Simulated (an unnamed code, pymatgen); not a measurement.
## CaCr2: diffraction from a script

Aim: the powder lines of CaCr2, from the structure by a short script. A made-up structure: cell and coordinates come from a PBEsol relaxation of a made-up starting structure.

Library: pymatgen 2026.9.24; kinematic powder X-ray diffraction, neutral independent atoms without anomalous dispersion, Lorentz-polarisation factor of an unpolarised beam without monochromator. For the neutron runs: kinematic powder neutron diffraction, constant wavelength, bound coherent scattering lengths of natural elements, Lorentz factor 1/(sin² θ cos θ), nuclear scattering alone.

## Run 1: Co Kα (mean) X-rays, λ = 1.79026 Å

File sample.cif:

```cif
data_sample
_cell_length_a 4.34861
_cell_length_b 4.34861
_cell_length_c 5.99528
_cell_angle_alpha 90.0000
_cell_angle_beta 90.0000
_cell_angle_gamma 120.0000
_space_group_name_H-M_alt 'P6_3/mmc'
_space_group_IT_number 194
loop_
_space_group_symop_operation_xyz
  'x,y,z'
  '-x,-y,-z'
  'x-y,x,z+1/2'
  '-x+y,-x,-z+1/2'
  '-y,x-y,z'
  'y,-x+y,-z'
  '-x,-y,z+1/2'
  'x,y,-z+1/2'
  '-x+y,-x,z'
  'x-y,x,-z'
  'y,-x+y,z+1/2'
  '-y,x-y,-z+1/2'
  '-y,-x,-z+1/2'
  'y,x,z+1/2'
  '-x,-x+y,-z'
  'x,x-y,z'
  '-x+y,y,-z+1/2'
  'x-y,-y,z+1/2'
  'y,x,-z'
  '-y,-x,z'
  'x,x-y,-z+1/2'
  '-x,-x+y,z+1/2'
  'x-y,-y,-z'
  '-x+y,y,z'
loop_
_atom_site_label
_atom_site_type_symbol
_atom_site_fract_x
_atom_site_fract_y
_atom_site_fract_z
_atom_site_occupancy
  Cr1 Cr 0.666667 0.333333 0.04187 1
  Ca1 Ca 0.000000 0.000000 0.250000 1
```

Contents of run.py:

```python
from pymatgen.analysis.diffraction.xrd import XRDCalculator
from pymatgen.core import Structure

s = Structure.from_file("sample.cif")
print(s.composition.formula, "|", len(s), "sites | density %.3f g/cm^3" % s.density)
calc = XRDCalculator(wavelength="CoKa", debye_waller_factors={"Cr": 1.68, "Ca": 1.29})
pat = calc.get_pattern(s, two_theta_range=(5, 80))
from math import pi
print("  2theta        Q        d        I  hkl")
for tt, d, i, hkls in zip(pat.x, pat.d_hkls, pat.y, pat.hkls):
    if i >= 0.1:
        print(f"{tt:8.3f} {2 * pi / d:8.4f} {d:8.4f} {i:8.2f}  " + " ".join("(" + " ".join(map(str, h["hkl"])) + ")x%d" % h["multiplicity"] for h in hkls))
```

```console
$ python run.py
```

```text
Ca2 Cr4 | 6 sites | density 4.873 g/cm^3
  2theta        Q        d        I  hkl
  27.500   1.6684   3.7660     3.10  (1 0 -1 0)x6
  32.603   1.9703   3.1890    18.34  (1 0 -1 1)x12
  34.748   2.0960   2.9976    10.98  (0 0 0 2)x2
  44.873   2.6790   2.3454    92.62  (1 0 -1 2)x12
  48.622   2.8897   2.1743   100.00  (2 -1 -1 0)x6
  56.767   3.3368   1.8830     0.28  (2 0 -2 0)x6
  59.771   3.4975   1.7965     2.45  (2 0 -2 1)x12
  60.938   3.5593   1.7653    17.01  (1 0 -1 3)x12
  61.139   3.5699   1.7601     9.42  (2 -1 -1 2)x12
  68.303   3.9405   1.5945    20.73  (2 0 -2 2)x12
  73.343   4.1921   1.4988     3.09  (0 0 0 4)x2
  77.932   4.4142   1.4234     0.13  (3 -1 -2 0)x12
  79.999   4.5119   1.3926     0.46  (1 0 -1 4)x12
```

Time and hardware: 1.2 s on 4 threads of Arm Neoverse V2 (shared host), peak memory 0.17 GiB.

13 lines are printed; the strongest is 110 at 48.62° (d = 2.174 Å).

## Run 2: neutrons of λ = 1.594 Å

File run.py:

```python
from pymatgen.analysis.diffraction.neutron import NDCalculator
from pymatgen.core import Lattice, Structure

s = Structure.from_spacegroup(
    "P6_3/mmc", Lattice.hexagonal(4.34861, 5.99528),
    ["Cr", "Ca"],
    [[2/3, 1/3, 0.04187],
     [0, 0, 0.25]], tol=1e-3)
print(s.composition.formula, "|", len(s), "sites | density %.3f g/cm^3" % s.density)
calc = NDCalculator(wavelength=1.594, debye_waller_factors={"Cr": 0.36, "Ca": 0.44})
pat = calc.get_pattern(s, two_theta_range=(5, 80))
print("2theta      d       I   hkl x multiplicity")
for tt, d, i, hkls in zip(pat.x, pat.d_hkls, pat.y, pat.hkls):
    if i >= 2:
        print("%7.3f %7.4f %7.2f  " % (tt, d, i) + " ".join("(" + " ".join(map(str, h["hkl"])) + ")x%d" % h["multiplicity"] for h in hkls))
```

```console
$ python run.py
```

```text
Ca2 Cr4 | 6 sites | density 4.873 g/cm^3
2theta      d       I   hkl x multiplicity
 24.436  3.7660    2.30  (1 0 -1 0)x6
 28.945  3.1890    7.92  (1 0 -1 1)x12
 39.732  2.3454   99.27  (1 0 -1 2)x12
 43.006  2.1743  100.00  (2 -1 -1 0)x6
 52.673  1.7965    2.61  (2 0 -2 1)x12
 53.678  1.7653   18.85  (1 0 -1 3)x12
 53.850  1.7601    2.45  (2 -1 -1 2)x12
 59.979  1.5945   47.72  (2 0 -2 2)x12
 64.248  1.4988    7.97  (0 0 0 4)x2
 69.824  1.3926    5.01  (1 0 -1 4)x12
 70.267  1.3849    3.28  (3 -1 -2 1)x24
 71.119  1.3705   12.00  (2 0 -2 3)x12
 76.609  1.2858   65.61  (3 -1 -2 2)x24
 78.824  1.2553   36.95  (3 0 -3 0)x6
```

Run time: 1.2 s on 4 threads of Arm Neoverse V2, on a shared host, peak memory 0.17 GiB.

14 lines are printed; the strongest is 110 at 43.01° (d = 2.174 Å).

## Run 3

File run.py:

```python
from pymatgen.analysis.diffraction.xrd import XRDCalculator
from pymatgen.core import Lattice, Structure

s = Structure.from_spacegroup(
    "P6_3/mmc", Lattice.hexagonal(4.34861, 5.99528),
    ["Cr", "Ca"],
    [[2/3, 1/3, 0.04187],
     [0, 0, 0.25]], tol=1e-3)
print(s.composition.formula, "|", len(s), "sites | density %.3f g/cm^3" % s.density)
calc = XRDCalculator(wavelength="MoKa", debye_waller_factors={"Cr": 1.74, "Ca": 1.9})
pat = calc.get_pattern(s, two_theta_range=(90, 10))
from math import pi
print("  2theta        Q        d        I  hkl")
for tt, d, i, hkls in zip(pat.x, pat.d_hkls, pat.y, pat.hkls):
    if i >= 0.5:
        print(f"{tt:8.3f} {2 * pi / d:8.4f} {d:8.4f} {i:8.2f}  " + " ".join("(" + " ".join(map(str, h["hkl"])) + ")x%d" % h["multiplicity"] for h in hkls))
```

```console
$ python run.py
```

```text
Ca2 Cr4 | 6 sites | density 4.873 g/cm^3
ValueError: not enough values to unpack (expected 3, got 0)
```

Run time: 1.3 s on 4 threads of Arm Neoverse V2, on a shared host, peak memory 0.18 GiB.

What went wrong?

The fault: two-theta limits reversed. The range goes low to high. This output isn't the pattern of the compound under the conditions meant.

**Reading.** The cell of run 1 is hexagonal, P6_3/mmc. In the true structure no condition holds for general hkl: the lattice is primitive. Further conditions: hhl: l=2n (conditions on zones mark glide planes, those on rows screw axes). Absences alone leave P31c, P-31c, P6_3mc, P-62c and P6_3/mmc; intensities must choose among them. pymatgen writes hexagonal indices with four numbers and prints one member of each family of equal d, which need not be the member that the centring allows; its multiplicities count absent members too.

[Logs are printed without paths, hosts, clocks, repeated set-up lines and the standing remarks that a program may print on its own settings, such as how far it seeks lower states.]

[A formula made up here can match a known compound.]
